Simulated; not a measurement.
# Scatterers in a linear Te chain, part 2 of 6

Which defect blocks the current most, and in which spin?

DFT PBE, plane waves, PAW; relaxation of a chain's period (the session's first sound run).

So far. Step 2 (Relaxing the period): The cell's length comes to 2.753 Å with no moment.

## 3. The wire at its relaxed period

This step: DFT PBE, plane waves, PAW; channels and complex bands of a perfect chain.

At the relaxed period the Bloch states of the perfect chain are found at each energy: those that move forward count the open channels, and those that decay describe how a disturbance dies away inside the wire itself. An energy step of 0.035 eV is under the 0.039 eV that the program asks for its thermal average at 300 K.

The input, input.yaml:

```yaml
crystal:
  lattice:
    - [7.5, 0.0, 0.0]
    - [0.0, 7.5, 0.0]
    - [0.0, 0.0, 2.7525237818]
  atoms:
    - { symbol: Te, position: [0.5, 0.5, 0.0] }
kpoints:
  mp_grid: { grid: [1, 1, 30] }
scf:
  occupations: { method: fermi_dirac, width: 0.05 }
hamiltonian:
  xc: pbe
output:
  transmission:
    e_range: [-2, 2]
    de: 0.035
    kmesh: [1, 1]
    reduced_basis: true
    leads: [[0, 0]]
```

Started as:

```
$ dft run input.yaml --threads 4 --pin off --max-ram 8192MiB --backend cpu --events-out ev --progress --plain --runs-dir out
```

Numbers of over 12 decimals in the logs are rounded to 6 here.

What it wrote:

```text
[...]
Crystal: 1 atoms, lattice volume = 154.829 Å³
Basis set: ecut = 420 eV, 3089 PW (Γ)
Bands: 12, of which v1, the nominal top of the filled ones, is band 8 counted from 1 (7 counted from 0)
Symmetry: 16 space group operations
[...]
k-points: 16 of 30
[...]
SCF iter   1: F=—  HF=-6979.311880 eV  |F-HF|=—  |Δ(HF+E_count)|=         —  Δρ=1.61e-3  dr2=1.79e-2  ethr=1.77e-3  ⟨swp⟩=6.6  Hψ=1391  notcnv=0
[...]
SCF iter   6: F=-6979.310277 eV  HF=-6979.310277 eV  |F-HF|=1.72e-8  |Δ(HF+E_count)|=   2.04e-8  Δρ=4.12e-6  dr2=4.50e-8  ethr=6.25e-10  ⟨swp⟩=3.9  Hψ=968  notcnv=0
SCF 1 converged in 6 iterations: F = -6979.310277 eV  dr2 = 4.50e-8
[...]
transmission: 4 of 24 steps passed
transmission: 8 of 24 steps passed
[...]
transmission: 24 of 24 steps passed
SCF converged after 6 iterations
Free energy (F): -6979.310277 eV
[...]
Internal energy: -6979.301903 eV  (E = F + TS)
E sigma→0 (E₀):  -6979.306090 eV
Entropy (-TS):   -0.008374 eV (-8.374 meV/atom)
Fermi energy:    -2.233113 eV
[...]
--- Band table (eV; the first three rows and the last of 16) ---
  k-point 0: bands = [... 4 lower, -38.7738, -14.3834, -4.6044, -4.6044, 1.3441, 2.8187, 3.9365, 4.6527]
  k-point 1: bands = [... 4 lower, -38.7737, -14.3614, -4.5824, -4.5824, 1.3651, 2.8403, 3.9575, 4.5563]
  k-point 2: bands = [... 4 lower, -38.7735, -14.2954, -4.5167, -4.5167, 1.4276, 2.9050, 3.8120, 4.0207]
  k-point 15: bands = [... 4 lower, -38.7656, -10.3921, -7.4166, -1.4494, -1.4494, 3.9112, 3.9112, 6.1911]
--- Transmission ---
  basis      : 497 plane waves across, 4 finite elements along
  points     : 1, standing for a mesh of 1 x 1
  filling    : by the input's occupations and mesh, since the crystals that have channels conduct as metals do. If one of these is a semiconductor, that mesh has misplaced its level
  energies   : 115 from -2.000000 to 1.990000 eV about the Fermi level, 0.035000 eV apart; the leads are filled to 0.000000 eV, and channels, transmission and decay are at -0.005000 eV
  crystal 0  : Te1, at the sites [0, 0], period 2.7525 Å: whole cells are its period
    offset         : up to 0.0000 Å between an atom of the period and one for which it stands
    filled         : 61.4 meV under the level at which it is neutral
    channels       : 3.000000e0 a spin
    conductance    : 4.1323e14 S/m² at 300 K; may be off by some 0.0 % by where its bands' edges are placed, 0.0 % from the distance to neutral
```

Elapsed: 6.2 s, on 4 threads of Arm Neoverse V2, shared host; peak memory 0.44 GiB; 21 s of CPU time.

Numbers from this step:

| Property | Result |
| --- | --- |
| energy at zero smearing | -6979.3061 eV |
| channels at the energy nearest the Fermi level, one spin | 3 |
| conductance of the lead as this run defines it | 3.000 G₀ |
| band gap | 0 eV |

Open channels of the lead, one spin against energy, zero at the Fermi level:

energy (eV), open channels of the lead, one spin and a bar from the least value:
```
    -2.00       3.00 ##############################
    -1.90       3.00 ##############################
    -1.79       3.00 ##############################
    -1.69       3.00 ##############################
    -1.58       3.00 ##############################
    -1.48       3.00 ##############################
    -1.37       3.00 ##############################
    -1.23       3.00 ##############################
    -1.12       3.00 ##############################
    -1.02       3.00 ##############################
    -0.92       3.00 ##############################
    -0.81       3.00 ##############################
    -0.70       3.00 ##############################
    -0.60       3.00 ##############################
    -0.49       3.00 ##############################
    -0.39       3.00 ##############################
    -0.28       3.00 ##############################
    -0.18       3.00 ##############################
    -0.07       3.00 ##############################
    -0.01       3.00 ##############################
     0.07       3.00 ##############################
     0.17       3.00 ##############################
     0.28       3.00 ##############################
     0.38       3.00 ##############################
     0.48       3.00 ##############################
     0.59       3.00 ##############################
     0.69       3.00 ##############################
     0.80       1.00 
     0.91       1.00 
     1.01       1.00 
     1.11       1.00 
     1.22       1.00 
     1.36       1.00 
     1.47       1.00 
     1.57       1.00 
     1.68       1.00 
     1.78       1.00 
     1.89       1.00 
     1.99       1.00
```

The slowest values at each energy, most degenerate partners merged, listed up to 1.5 1/Å. Im kz of the slowest decaying states against energy, zero at the Fermi level:

| energy (eV) | decay 1 (Å⁻¹) | decay 2 (Å⁻¹) | decay 3 (Å⁻¹) | decay 4 (Å⁻¹) |
| --- | --- | --- | --- | --- |
| -2.000 | 1.22 | 1.37 | 1.50 | 1.50 |
| -1.790 | 1.20 | 1.35 | 1.48 | 1.48 |
| -1.615 | 1.18 | 1.34 | 1.46 | 1.47 |
| -1.405 | 1.16 | 1.32 | 1.44 | 1.45 |
| -1.195 | 1.13 | 1.29 | 1.42 | 1.43 |
| -0.985 | 1.11 | 1.27 | 1.40 | 1.41 |
| -0.810 | 1.09 | 1.25 | 1.38 | 1.40 |
| -0.600 | 1.06 | 1.23 | 1.36 | 1.38 |
| -0.390 | 1.03 | 1.21 | 1.34 | 1.36 |
| -0.215 | 1.01 | 1.19 | 1.32 | 1.35 |
| -0.005 | 0.981 | 1.16 | 1.30 | 1.33 |
| 0.205 | 0.952 | 1.14 | 1.28 | 1.31 |
| 0.415 | 0.922 | 1.11 | 1.26 | 1.29 |
| 0.590 | 0.896 | 1.09 | 1.24 | 1.27 |
| 0.800 | 0.0370 | 0.864 | 1.07 | 1.21 |
| 1.010 | 0.134 | 0.831 | 1.04 | 1.19 |
| 1.185 | 0.173 | 0.802 | 1.02 | 1.17 |
| 1.395 | 0.207 | 0.766 | 0.990 | 1.14 |
| 1.605 | 0.232 | 0.728 | 0.961 | 1.12 |
| 1.815 | 0.251 | 0.688 | 0.931 | 1.09 |

By hand: the program gives 4.1323 × 10^14 S/m² over the cell's cross-section of 56.25 Å² = 5.625 × 10^-19 m², so one cell conducts 2.324 × 10^-4 S. Divided by G0 = 2e²/h = 7.748 × 10^-5 S this is 3.00 G0, a resistance of 4.30 kΩ.

At the computed energy nearest the Fermi level there are 3 channels a spin, and the thermal average gives 3.00 G₀.

## 4. Relaxing the junction, 13 atoms, spin none, defect F placed at the side, bridge site

This step: DFT PBE, plane waves, PAW; relaxation of a junction in a chain, ends held.

System of this step: linear Te chain, F placed at the side, bridge site. The cell holds 13 atoms: 12 Te and 1 F. Its edges and angles: a = 7.500 Å, b = 7.500 Å, c = 33.030 Å, α = 90.0°, β = 90.0°, γ = 90.0°. Regions: held atoms, 7 atoms (7 Te); free atoms, 6 atoms (5 Te and 1 F). Vacuum lies along a and b. The structure's axis is c.

6 atoms at the defect are free to relax, while 7 stay where the perfect chain has them, so that the ends still repeat as a lead.

The input, input.yaml:

```yaml
crystal:
  lattice:
    - [7.5, 0.0, 0.0]
    - [0.0, 7.5, 0.0]
    - [0.0, 0.0, 33.0302853821]
  atoms:
    - { symbol: Te, position: [0.5, 0.5, 0.0] }
    - { symbol: Te, position: [0.5, 0.5, 0.083333333] }
    - { symbol: Te, position: [0.5, 0.5, 0.166666667] }
    - { symbol: Te, position: [0.5, 0.5, 0.25] }
    - { symbol: Te, position: [0.5, 0.5, 0.333333333] }
    - { symbol: Te, position: [0.5, 0.5, 0.416666667] }
    - { symbol: Te, position: [0.5, 0.5, 0.5] }
    - { symbol: Te, position: [0.5, 0.5, 0.583333333] }
    - { symbol: Te, position: [0.5, 0.5, 0.666666667] }
    - { symbol: Te, position: [0.5, 0.5, 0.75] }
    - { symbol: Te, position: [0.5, 0.5, 0.833333333] }
    - { symbol: Te, position: [0.5, 0.5, 0.916666667] }
    - { symbol: F, position: [0.5, 0.685264097, 0.53885525] }
kpoints:
  mp_grid: { grid: [1, 1, 2] }
scf:
  occupations: { method: fermi_dirac, width: 0.05 }
hamiltonian:
  xc: pbe
relax:
  constraints: [{ sites: [0, 1, 2, 3, 9, 10, 11] }]
  f_tol: 0.03
  max_steps: 40
```

What it wrote:

```text
Engine: dft, aarch64-unknown-linux-gnu
Pseudopotentials: kind: paw
Pseudopotential: Te, paw, valence charge 16, recommended cutoff 420 eV (normal), Te.paw
Pseudopotential: F, paw, valence charge 7, recommended cutoff 420 eV (normal), F.paw
Functional definition: PBE
  parameter kappa = 0.804
  parameter beta = 0.066725
  exchange = pbe_x(kappa = kappa, mu = beta*pi^2/3)
  correlation = pbe_c(beta = beta)
Crystal: 13 atoms, lattice volume = 1857.954 Å³
Basis set: ecut = 420 eV, 36359 PW (Γ), exchange–correlation on 108×108×450 points (8 copies of the dense FFT grid, shifted against one another)
Bands: 120, of which v1, the nominal top of the filled ones, is band 100 counted from 1 (99 counted from 0)
Symmetry: 2 space group operations
Space group: Pm (ITA 6), of the structure as read, at distance tolerance 1.2e-4 Å
k-points: 2
Non-local potential: Te, projectors of the file, l = 0: 2, l = 1: 2, l = 2: 2, l = 3: 2
Non-local potential: F, projectors of the file, l = 0: 2, l = 1: 2, l = 2: 1
PAW form: soft (Blöchl's): semilocal exchange-correlation on the pseudo side does not see the compensation charge
PAW one-centre angular grid: Te, 590 points (default); XC on 64 Gauss nodes
PAW one-centre angular grid: F, 110 points (default); XC on 64 Gauss nodes
Initial density: superposition of atomic densities (neutral atoms: chi_scale 0, normalization atom), corrected by the library's trained network
Initial wavefunctions: pseudopotential atomic-orbital guess
Functional: x = pbe(κ = 0.804, μ = 0.219515), c = pbe(β = 0.066725)
SCF iter   1: F=—  HF=-84557.627394 eV  |F-HF|=—  |Δ(HF+E_count)|=         —  Δρ=3.04e-3  dr2=2.33e0  ethr=1.77e-3  ⟨swp⟩=6.5  Hψ=888  notcnv=0  defer=1
preconditioner: auto → LDOS  [metal: Δε(μ)=0.110 eV  Ē_g=8.034 eV  σ=0.050 eV  W_gap=0.49  n_scr=190 (ndim 8)  ℏωp=7.6 eV  f_vac=0.667  D(μ)=11.69/eV (n_scr^D=38)  β→1.0]
SCF iter   2: F=—  HF=-84557.552053 eV  |F-HF|=—  |Δ(HF+E_count)|=   7.53e-2  Δρ=1.32e-3  dr2=4.20e-2  ethr=1.17e-3  ⟨swp⟩=3.0  Hψ=311  notcnv=0  defer=14
SCF iter   3: F=—  HF=-84557.550264 eV  |F-HF|=—  |Δ(HF+E_count)|=   1.79e-3  Δρ=5.84e-4  dr2=9.24e-3  ethr=2.11e-5  ⟨swp⟩=2.0  Hψ=452  notcnv=0  defer=14
SCF iter   4: F=—  HF=-84557.547473 eV  |F-HF|=—  |Δ(HF+E_count)|=   2.79e-3  Δρ=1.31e-4  dr2=7.90e-4  ethr=4.64e-6  ⟨swp⟩=2.0  Hψ=439  notcnv=0  defer=14
SCF iter   5: F=—  HF=-84557.547394 eV  |F-HF|=—  |Δ(HF+E_count)|=   7.96e-5  Δρ=4.59e-5  dr2=4.43e-5  ethr=3.97e-7  ⟨swp⟩=2.0  Hψ=426  notcnv=0  defer=14
SCF iter   6: F=-84557.547405 eV  HF=-84557.547407 eV  |F-HF|=2.49e-6  |Δ(HF+E_count)|=   1.35e-5  Δρ=1.45e-5  dr2=6.55e-6  ethr=1.13e-8  ⟨swp⟩=5.0  Hψ=764  notcnv=0
SCF 1 converged in 6 iterations: F = -84557.547405 eV  dr2 = 6.55e-6
[...]
relax step  25: F+E_penalty+E_count = -84560.65668604 eV  Δ(F+E_penalty+E_count) = -2.427e-2 eV  max|allowed force component| = 1.277e-1 eV/Å  Δτ_max = 0.1948 Å  (7 SCF iters, dr2 threshold 6.47e-6 eV, accepted)
relax step  30: F+E_penalty+E_count = -84560.70128129 eV  Δ(F+E_penalty+E_count) = -1.574e-3 eV  max|allowed force component| = 6.744e-2 eV/Å  Δτ_max = 0.1314 Å  (7 SCF iters, dr2 threshold 4.95e-6 eV, accepted)
relax step  35: F+E_penalty+E_count = -84560.71088551 eV  Δ(F+E_penalty+E_count) = -2.724e-3 eV  max|allowed force component| = 2.411e-1 eV/Å  Δτ_max = 0.1179 Å  (5 SCF iters, dr2 threshold 5.93e-5 eV, accepted)
relax step  40: F+E_penalty+E_count = -84560.74511552 eV  Δ(F+E_penalty+E_count) = -6.791e-3 eV  max|allowed force component| = 4.967e-2 eV/Å  Δτ_max = 0.1951 Å  (7 SCF iters, dr2 threshold 6.26e-6 eV, accepted)
relax step  41: F+E_penalty+E_count = -84560.75235335 eV  Δ(F+E_penalty+E_count) = -7.238e-3 eV  max|allowed force component| = 6.626e-2 eV/Å  Δτ_max = 0.1951 Å  (10 SCF iters, accepted)
Step failed. What follows is not a result of the run: it is the report of the last solve that finished, which converged after 10 SCF iterations.
Free energy (F): -84560.752353 eV
Harris-Foulkes:  -84560.752353 eV  (|F-HF|=1.19e-8)
Internal energy: -84560.639992 eV  (E = F + TS)
E sigma→0 (E₀):  -84560.696172 eV
Entropy (-TS):   -0.112362 eV (-8.643 meV/atom)
Fermi energy:    -2.025088 eV
--- Per-component energies (eV) ---
  E_band       = -5261.317458
  E_kinetic    = 2357.863031
  E_local      = -41420.869953  (includes V_loc(G=0)·N_el)
  E_nonlocal   = -3649.628955
  E_hartree    = 21703.274647
  E_xc         = -1556.449531
  E_vxc        = -1330.462214  (∫ρ·V_xc dr)
  E_paw        = -56147.804677  (= ΣΔE_a)
  E_vpaw       = -4624.771979  (= ΣTr[D̂ρ^β])
  E_aug_tail   = -0.000212  (compensation charges beyond the density's cutoff)
  E_ewald      = -5847.024341
  E_smearing   = -0.112362  (= −TS)
  E_closure    = -0.000000  (closes the sum)
  Σ components = -84560.752353   (vs F -84560.752353, Δ=0.00e0)
--- Forces (eV/Å), atoms counted from 1 ---
  atom   1  Te     0.00000000    -0.20336747    -0.70482129
  atom   2  Te     0.00000000     0.24729683     0.57080228
  atom   3  Te     0.00000000    -0.29091315    -0.77797912
  atom   4  Te     0.00000000     0.11934114     0.52380280
  atom   5  Te     0.00000000    -0.00292344    -0.01432803
  atom   6  Te     0.00000000     0.01481290     0.00452599
  atom   7  Te     0.00000000     0.05784330     0.00804115
  atom   8  Te     0.00000000    -0.03212224     0.01510024
  atom   9  Te     0.00000000     0.06626385    -0.05226976
  atom  10  Te     0.00000000    -0.17557262     0.02545781
  atom  11  Te     0.00000000     0.30142894    -0.64777520
  atom  12  Te     0.00000000    -0.08834592     1.04872368
  atom  13  F      0.00000000    -0.01376390     0.00071084
  max |Σ_I F_I| component: 2.18e-5 eV/Å
End of that report.
Error: geometry relaxation did not converge after 40 steps: max|allowed force component| = 6.63e-2 eV/Å (threshold 3.0e-2). Raise `relax.max_steps` over both its present limit and 40, loosen `relax.f_tol`, or start from a geometry closer to equilibrium. Where this run's directory can be resumed (`checkpoint.write`), a resume goes on for up to `relax.max_steps` more
```

The job ended after 3.6 min (4 threads; peak memory 2.4 GiB).

No converged result was reached; the numbers in the log don't describe the system.

The program's message: “Error: geometry relaxation did not converge after 40 steps: max|allowed force component| = 6.63e-2 eV/Å (threshold 3.0e-2). Raise `relax.max_steps` over both its present limit and 40, loosen `relax.f_ …”

(Part 2 of 6 ends here.)

[Logs are printed without paths, hosts, clocks, repeated set-up lines and the standing remarks that a program may print on its own settings, such as how far it seeks lower states.]

[Hosts, paths, dates, database ids (printed as entryN), source tags and the programs' standing remarks are cut or masked in the printed files.]
